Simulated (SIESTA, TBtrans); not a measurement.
# 1 layer of graphene between Cu(111) leads, 2.1 Å off each face: electron transport, first of a series

How does the conductance change along a series of junctions, the first being 1 layer of graphene between Cu(111) leads, 2.1 Å off each face? The current runs along the third cell vector; the first and last atoms are layers of the leads.

Main program and level: SIESTA 5.4.2 and TBtrans 5.4.2; PBE, numerical atomic orbitals (DZP), PseudoDojo norm-conserving files converted to PSML; Green functions with half-infinite leads, in the first sound run; inputs show where later runs differ.

In doubt: a PseudoDojo file used here is known to give poor structures and forces, which bears on pressures, cells, forces and phonons.

**1. The structure**

The cell holds 15 atoms: 13 Cu and 2 C. Its edges and angles: a = 2.574 Å, b = 2.574 Å, c = 29.419 Å, α = 90.0°, β = 90.0°, γ = 60.0°. Regions: left electrode layer, 3 atoms (3 Cu); scattering region, 9 atoms (7 Cu and 2 C); right electrode layer, 3 atoms (3 Cu). The structure's axis is c.

Coordinates:

```xyz
15
Lattice="2.5739 0.0000 0.0000 1.2869 2.2290 0.0000 0.0000 0.0000 29.4187" Properties=species:S:1:pos:R:3 pbc="T T T"
Cu    0.0000    0.0000    1.0508
Cu    1.2869    0.7430    3.1523
Cu    2.5739    1.4860    5.2539
Cu    0.0000    0.0000    7.3554
Cu    1.2869    0.7430    9.4570
Cu    2.5739    1.4860   11.5586
C     2.5739    1.4860   13.6586
C     0.0000    0.0000   13.6586
Cu    2.5739    1.4860   15.7586
Cu    0.0000    0.0000   17.8601
Cu    1.2869    0.7430   19.9617
Cu    2.5739    1.4860   22.0632
Cu    0.0000    0.0000   24.1648
Cu    1.2869    0.7430   26.2663
Cu    2.5739    1.4860   28.3679
```

**2. One principal layer of the lead**

First the electrode alone: a periodic run of one principal layer, saved for the self-energies. Its Fermi level is the reference for all that follows.

Input file ELEC.fdf:

```
SystemLabel ELEC
NumberOfAtoms 3
NumberOfSpecies 2
%block ChemicalSpeciesLabel
  1 29 Cu
  2 6 C
%endblock ChemicalSpeciesLabel
LatticeConstant 1.0 Ang
%block LatticeVectors
  2.573869 0.000000 0.000000
  1.286934 2.229036 0.000000
  0.000000 0.000000 6.304665
%endblock LatticeVectors
AtomicCoordinatesFormat Ang
%block AtomicCoordinatesAndAtomicSpecies
  0.000000 0.000000 1.050777 1
  1.286934 0.743012 3.152332 1
  2.573869 1.486024 5.253887 1
%endblock AtomicCoordinatesAndAtomicSpecies
XC.Functional GGA
XC.Authors PBE
PAO.BasisSize DZP
PAO.EnergyShift 0.01 Ry
PAO.SplitNorm 0.15
Mesh.Cutoff 300 Ry
ElectronicTemperature 300 K
Spin non-polarized
MaxSCFIterations 200
SCF.MustConverge true
SCF.DM.Tolerance 0.0001
SCF.H.Tolerance 0.001 eV
SCF.Mixer.Method Pulay
SCF.Mixer.Weight 0.05
SCF.Mixer.History 10
WriteMullikenPop 1
%block kgrid.MonkhorstPack
  10 0 0 0.0
  0 10 0 0.0
  0 0 16 0.0
%endblock kgrid.MonkhorstPack
Diag.ParallelOverK true
TS.HS.Save true
TS.DE.Save true
```

On the command line:

```sh
> OMP_NUM_THREADS=1 mpirun -n 4 siesta ELEC.fdf > s0.lead.out
```

The program printed:

```text
[set-up: chosen lines alone; mixer, timer, moment and ruler lines and repeats of a warning are left out throughout]
                           *  WELCOME TO SIESTA  *
reinit: Reading from file ELEC.fdf
reinit: System Label: ELEC
Semicore shell(s) with  8 electrons included in the valence for Cu
%block PAO.Basis                 # Define Basis set
# WARNING: This information might be incomplete!
Cu                    5                    # Species label, number of l-shells
 n=3   0   1                         # n, l, Nzeta
   2.152
   1.000
 n=4   0   2                         # n, l, Nzeta
   6.292      4.520
   1.000      1.000
 n=3   1   1                         # n, l, Nzeta
   2.384
   1.000
 n=4   1   1                         # n, l, Nzeta
   6.292
   1.000
 n=3   2   2                         # n, l, Nzeta
   4.057      2.474
   1.000      1.000
C                     2                    # Species label, number of l-shells
 n=2   0   2                         # n, l, Nzeta
   4.484      3.048
   1.000      1.000
 n=2   1   2 P   1                   # n, l, Nzeta, Polarization, NzetaPol
   5.436      3.692
   1.000      1.000
%endblock PAO.Basis
siesta: System type = bulk
initatomlists: Number of atoms, orbitals, and projectors:      3    57    54
redata: Spin configuration                          = none
redata: Mesh Cutoff                                 =   300.0000 Ry
redata: Max. number of SCF Iter                     =      200
Total number of electrons:    57.000000
siesta: k-grid: Number of k-points = 860
Attempting to read DM from file... Failed...
InitMesh: MESH = 24 x 24 x 72 = 41472
InitMesh: Mesh cutoff (required, used) =   300.000   320.398 Ry
[...]
iscf     Eharris(eV)        E_KS(eV)     FreeEng(eV)     dDmax    Ef(eV) dHmax(eV)
   scf:    1   -15344.131937   -15433.377579   -15433.385290  1.852031  3.752233 26.736284
   scf:    2   -15457.492676   -15445.823510   -15445.830769  0.358534  2.918923 22.424273
   scf:    3   -15483.107431   -15474.978180   -15474.980257  1.241837 -0.849146  0.224823
   scf:    4   -15474.995008   -15474.990156   -15474.992374  0.023111 -0.817094  0.262112
   scf:    5   -15474.980132   -15474.987189   -15474.989606  0.070566 -0.986134  0.273293
   scf:    6   -15474.995264   -15474.992288   -15474.994626  0.016340 -0.992355  0.074581
   scf:    7   -15474.987157   -15474.990872   -15474.993134  0.008142 -1.040005  0.177979
   scf:    8   -15474.993247   -15474.992580   -15474.994893  0.005737 -1.014231  0.011071
mix: Pulay -- inversion failed, > SVD [rank/size] 4 / 7
   scf:    9   -15474.992582   -15474.992583   -15474.994900  0.000868 -1.014512  0.002954
   scf:   10   -15474.992583   -15474.992583   -15474.994900  0.000024 -1.014362  0.002208
   scf:   11   -15474.992583   -15474.992583   -15474.994900  0.000024 -1.014256  0.002043
   scf:   12   -15474.992583   -15474.992583   -15474.994900  0.000310 -1.012719  0.000623
   scf:   13   -15474.992583   -15474.992584   -15474.994899  0.000277 -1.013174  0.003967
   scf:   14   -15474.992583   -15474.992583   -15474.994900  0.000167 -1.012782  0.000613
   scf:   15   -15474.992583   -15474.992583   -15474.994900  0.000033 -1.012716  0.000002
SCF Convergence by DM+H criterion
max |DM_out - DM_in|         :     0.0000325302
max |H_out - H_in|      (eV) :     0.0000022300
SCF cycle converged after 15 iterations
[...]
siesta: E_KS(eV) =           -15474.9926
[...]
Max    0.000018    constrained
[...]
siesta: Final energy (eV):
siesta:  Band Struct. =   -2094.296910
siesta:       Kinetic =    7095.382599
siesta:       Hartree =    4651.602925
siesta:         Edftu =       0.000000
siesta:       Eso     =       0.000000
siesta:    Ext. field =       0.000000
siesta:         Exch. =   -1806.920002
siesta:         Corr. =     -95.827488
siesta:     Bulk bias =       0.000000
siesta:   Exch.-corr. =   -1902.747491
siesta:  Ion-electron =  -16525.326271
siesta:       Ion-ion =   -8793.904346
siesta:       Ekinion =       0.000000
siesta: D3 dispersion =       0.000000
siesta:         Total =  -15474.992583
siesta:         Fermi =      -1.012716
[...]
WARNING: BASIS_ENTHALPY and BASIS_HARRIS_ENTHALPY files are deprecated. They will be removed in future releases.
[...]
Mulliken Atomic Populations:
Atom #   charge [q] valence [e]  Species
     1    -0.000000   19.000000  Cu
     2     0.000000   19.000000  Cu
     3    -0.000000   19.000000  Cu
--------------------
 Total     0.000000
[...]
Job completed
Job completed
```

Run time: 11 s. Hardware: 4 MPI ranks of Arm Neoverse V2, shared host; peak memory 0.65 GiB.

Numbers from this step:

| Item | Value |
| --- | --- |
| free energy | -15474.9949 eV |
| Fermi energy | -1.013 eV |
| orbitals | 57 |
| largest coupling past the next principal layer | 0 eV |

SIESTA lists orbital radii in bohr. The longest on the lead's atoms, 6.29 bohr, is 3.33 Å, so two such orbitals overlap up to 6.66 Å; the nearest atoms of layers two apart are 8.54 Å apart. The projectors of the pseudopotentials let the Hamiltonian reach a little farther than the overlap.

A principal layer may touch only the next one. The stored Hamiltonian has no element past the next layer.

**3. The junction at zero bias, 15 atoms, case layers 1**

This step: PBE, numerical atomic orbitals (DZP), PseudoDojo norm-conserving files converted to PSML; periodic run of the junction (SIESTA 5.4.2).

The junction runs as a periodic cell, and its Hamiltonian is saved for the transmission.

Input file DEV.fdf:

```
SystemLabel DEV
NumberOfAtoms 15
NumberOfSpecies 2
%block ChemicalSpeciesLabel
  1 29 Cu
  2 6 C
%endblock ChemicalSpeciesLabel
LatticeConstant 1.0 Ang
%block LatticeVectors
  2.573869 0.000000 0.000000
  1.286934 2.229036 0.000000
  0.000000 0.000000 29.418660
%endblock LatticeVectors
AtomicCoordinatesFormat Ang
%block AtomicCoordinatesAndAtomicSpecies
  0.000000 0.000000 1.050777 1
  1.286934 0.743012 3.152332 1
  2.573869 1.486024 5.253887 1
  0.000000 0.000000 7.355442 1
  1.286934 0.743012 9.456997 1
  2.573869 1.486024 11.558552 1
  2.573869 1.486024 13.658552 2
  0.000000 0.000000 13.658552 2
  2.573869 1.486024 15.758552 1
  0.000000 0.000000 17.860107 1
  1.286934 0.743012 19.961662 1
  2.573869 1.486024 22.063217 1
  0.000000 0.000000 24.164772 1
  1.286934 0.743012 26.266327 1
  2.573869 1.486024 28.367882 1
%endblock AtomicCoordinatesAndAtomicSpecies
XC.Functional GGA
XC.Authors PBE
PAO.BasisSize DZP
PAO.EnergyShift 0.01 Ry
PAO.SplitNorm 0.15
Mesh.Cutoff 300 Ry
ElectronicTemperature 300 K
Spin non-polarized
MaxSCFIterations 200
SCF.MustConverge true
SCF.DM.Tolerance 0.0001
SCF.H.Tolerance 0.001 eV
SCF.Mixer.Method Pulay
SCF.Mixer.Weight 0.05
SCF.Mixer.History 10
WriteMullikenPop 1
%block kgrid.MonkhorstPack
  10 0 0 0.0
  0 10 0 0.0
  0 0 2 0.0
%endblock kgrid.MonkhorstPack
%block TS.Elecs
  Left
  Right
%endblock TS.Elecs
%block TS.Elec.Left
  HS ELEC.TSHS
  DM-init bulk
  chemical-potential Left
  semi-inf-direction -A3
  electrode-position 1
  bulk true
  Eta 0.0001 eV
  Out-of-core true
  tbt.Out-of-core false
%endblock TS.Elec.Left
%block TS.Elec.Right
  HS ELEC.TSHS
  DM-init bulk
  chemical-potential Right
  semi-inf-direction +A3
  electrode-position end -1
  bulk true
  Eta 0.0001 eV
  Out-of-core true
  tbt.Out-of-core false
%endblock TS.Elec.Right
%block TS.ChemPots
  Left
  Right
%endblock TS.ChemPots
%block TS.ChemPot.Left
  mu V/2
  contour.eq
    begin
      C-Left
      T-Left
    end
%endblock TS.ChemPot.Left
%block TS.Contour.C-Left
  part circle
  from -130.0 eV + V/2 to -10 kT + V/2
  points 40
  method g-legendre
%endblock TS.Contour.C-Left
%block TS.Contour.T-Left
  part tail
  from prev to inf
  points 10
  method g-fermi
%endblock TS.Contour.T-Left
%block TS.ChemPot.Right
  mu -V/2
  contour.eq
    begin
      C-Right
      T-Right
    end
%endblock TS.ChemPot.Right
%block TS.Contour.C-Right
  part circle
  from -130.0 eV - V/2 to -10 kT - V/2
  points 40
  method g-legendre
%endblock TS.Contour.C-Right
%block TS.Contour.T-Right
  part tail
  from prev to inf
  points 10
  method g-fermi
%endblock TS.Contour.T-Right
TS.Elecs.Neglect.Principal true
TS.Contours.Eq.Pole 2.5 eV
%block TS.Contours.nEq
  neq
%endblock TS.Contours.nEq
%block TS.Contour.nEq.neq
  part line
  from -|V|/2 - 5 kT to |V|/2 + 5 kT
  delta 0.02 eV
  method mid-rule
%endblock TS.Contour.nEq.neq
Diag.ParallelOverK true
SaveElectrostaticPotential true
DM.UseSaveDM true
SolutionMethod diagon
TS.HS.Save true
```

On the command line:

```sh
> OMP_NUM_THREADS=1 mpirun -n 4 siesta DEV.fdf > s0.scf0.out
```

The program printed:

```text
[set-up: chosen lines alone; mixer, timer, moment and ruler lines and repeats of a warning are left out throughout]
                           *  WELCOME TO SIESTA  *
reinit: Reading from file DEV.fdf
reinit: System Label: DEV
Semicore shell(s) with  8 electrons included in the valence for Cu
# WARNING: This information might be incomplete!
siesta: System type = bulk
initatomlists: Number of atoms, orbitals, and projectors:     15   273   250
redata: Spin configuration                          = none
redata: Mesh Cutoff                                 =   300.0000 Ry
redata: Max. number of SCF Iter                     =      200
Total number of electrons:   255.000000
siesta: k-grid: Number of k-points = 116
Attempting to read DM from file... Failed...
InitMesh: MESH = 24 x 24 x 320 = 184320
InitMesh: Mesh cutoff (required, used) =   300.000   320.398 Ry
[...]
iscf     Eharris(eV)        E_KS(eV)     FreeEng(eV)     dDmax    Ef(eV) dHmax(eV)
   scf:    1   -65209.314631   -66672.523923   -66672.564440  2.040002  3.427343261.514979
   scf:    2     3801.285515   -45212.456671   -45212.469910  4.989608  6.225202**********
   scf:    3   -64091.947455   -67062.653851   -67062.682939  5.399504  2.517548180.680862
   scf:    4   -67052.048590   -67240.809102   -67240.832054  0.249303  2.117366 58.103157
   scf:    5   -67234.159975   -67275.025790   -67275.050330  0.237408  1.469511 83.227607
   scf:    6   -67297.554212   -67314.315636   -67314.340880  0.073810  1.394960 40.309470
   scf:    7   -67375.234738   -67359.250183   -67359.274863  0.415502  0.242151 33.405044
   scf:    8   -67383.098557   -67380.969671   -67380.978856  0.388776 -0.925019 19.442481
   scf:    9   -67385.006518   -67383.557497   -67383.568253  0.060764 -1.025260  7.416823
   scf:   10   -67383.911015   -67383.895320   -67383.905376  0.026142 -1.055554  5.763617
   scf:   11   -67384.075727   -67383.993377   -67384.003464  0.009206 -1.054673  4.353317
   scf:   12   -67384.195406   -67384.125733   -67384.135840  0.015490 -1.055386  2.040862
   scf:   13   -67384.139515   -67384.157835   -67384.167834  0.007395 -1.059785  0.703327
   scf:   14   -67384.165852   -67384.165351   -67384.175388  0.012222 -1.085735  0.288215
   scf:   15   -67384.164727   -67384.166076   -67384.176134  0.014283 -1.111584  0.589784
   scf:   16   -67384.169008   -67384.169220   -67384.179253  0.004057 -1.120357  0.082406
   scf:   17   -67384.169437   -67384.169608   -67384.179649  0.005622 -1.132411  0.178431
   scf:   18   -67384.170032   -67384.169959   -67384.179999  0.001301 -1.134607  0.053606
   scf:   19   -67384.170377   -67384.170223   -67384.180264  0.003623 -1.139985  0.042864
   scf:   20   -67384.170304   -67384.170290   -67384.180336  0.001831 -1.143777  0.021635
   scf:   21   -67384.170300   -67384.170296   -67384.180342  0.000086 -1.144027  0.005755
   scf:   22   -67384.170305   -67384.170301   -67384.180348  0.000198 -1.144302  0.004430
   scf:   23   -67384.170304   -67384.170303   -67384.180351  0.000119 -1.144378  0.003438
   scf:   24   -67384.170305   -67384.170304   -67384.180355  0.000260 -1.144681  0.002032
   scf:   25   -67384.170303   -67384.170304   -67384.180356  0.000125 -1.144806  0.001627
   scf:   26   -67384.170304   -67384.170304   -67384.180356  0.000041 -1.144842  0.001496
   scf:   27   -67384.170304   -67384.170304   -67384.180356  0.000097 -1.144708  0.001004
   scf:   28   -67384.170304   -67384.170304   -67384.180356  0.000077 -1.144585  0.000552
SCF Convergence by DM+H criterion
max |DM_out - DM_in|         :     0.0000771470
max |H_out - H_in|      (eV) :     0.0005518168
SCF cycle converged after 28 iterations
[...]
siesta: E_KS(eV) =           -67384.1703
[...]
Max    1.263896    constrained
[...]
siesta: Final energy (eV):
siesta:  Band Struct. =   -9209.300497
siesta:       Kinetic =   30975.615636
siesta:       Hartree =   24501.105888
siesta:         Edftu =       0.000000
siesta:       Eso     =       0.000000
siesta:    Ext. field =       0.000000
siesta:         Exch. =   -7936.865097
siesta:         Corr. =    -425.982137
siesta:     Bulk bias =       0.000000
siesta:   Exch.-corr. =   -8362.847233
siesta:  Ion-electron =  -80531.865964
siesta:       Ion-ion =  -33966.178631
siesta:       Ekinion =       0.000000
siesta: D3 dispersion =       0.000000
siesta:         Total =  -67384.170304
siesta:         Fermi =      -1.144585
siesta: Atomic forces (eV/Ang):
siesta:      1    0.000009    0.000005    0.022965
siesta:      2   -0.000003   -0.000002   -0.024426
siesta:      3   -0.000008   -0.000004    0.015960
siesta:      4    0.000007    0.000004   -0.003654
siesta:      5   -0.000010   -0.000006    0.105564
siesta:      6   -0.000054   -0.000031   -1.241378
siesta:      7   -0.000331   -0.000180   -0.025711
siesta:      8    0.000374    0.000206   -0.002509
siesta:      9    0.000007    0.000004    1.263896
siesta:     10    0.000017    0.000010   -0.099752
siesta:     11   -0.000008   -0.000005   -0.009678
siesta:     12   -0.000005    0.000003   -0.001484
siesta:     13    0.000007    0.000004    0.022912
siesta:     14   -0.000008   -0.000005   -0.023329
siesta:     15   -0.000001   -0.000001    0.002222
siesta: ----------------------------------------
siesta:    Tot   -0.000007    0.000001    0.001598
[...]
WARNING: BASIS_ENTHALPY and BASIS_HARRIS_ENTHALPY files are deprecated. They will be removed in future releases.
[...]
Mulliken Atomic Populations:
Atom #   charge [q] valence [e]  Species
     1     0.000763   18.999237  Cu
     2     0.000264   18.999736  Cu
     3    -0.000390   19.000390  Cu
     4    -0.002569   19.002569  Cu
     5     0.033712   18.966288  Cu
     6    -0.068945   19.068945  Cu
     7     0.012074    3.987926  C
     8     0.068392    3.931608  C
     9    -0.081488   19.081488  Cu
    10     0.040920   18.959080  Cu
    11    -0.002357   19.002357  Cu
    12    -0.000428   19.000428  Cu
    13    -0.000001   19.000001  Cu
    14     0.000938   18.999062  Cu
    15    -0.000886   19.000886  Cu
--------------------
 Total     0.000000
[...]
Job completed
Job completed
```

Wall time 69 s (4 MPI ranks); peak memory 0.84 GiB.

Numbers from this step:

```yaml
free_energy: -67384.1804 eV
fermi_energy: -1.145 eV
orbitals: 273
lead_step: 0.007931 eV
```

This run is periodic; the leads' self-energies come in only at the next step. Counted from each run's Fermi level, the end layer's on-site energies lie 0.0079 eV from those of the bulk electrode, a small step on average. The largest force on an atom between the electrode layers is 1.3 eV/Å, so this geometry lies well off its minimum at this level.

[end of part 1 of 3]

[Logs are printed without paths, hosts, clocks, repeated set-up lines and the standing remarks that a program may print on its own settings, such as how far it seeks lower states.]

[Hosts, paths, dates, database ids (printed as entryN), source tags and the programs' standing remarks are cut or masked in the printed files.]

[The hand estimate by Mott's formula is printed only where it lies within 25 % of the full integral.]
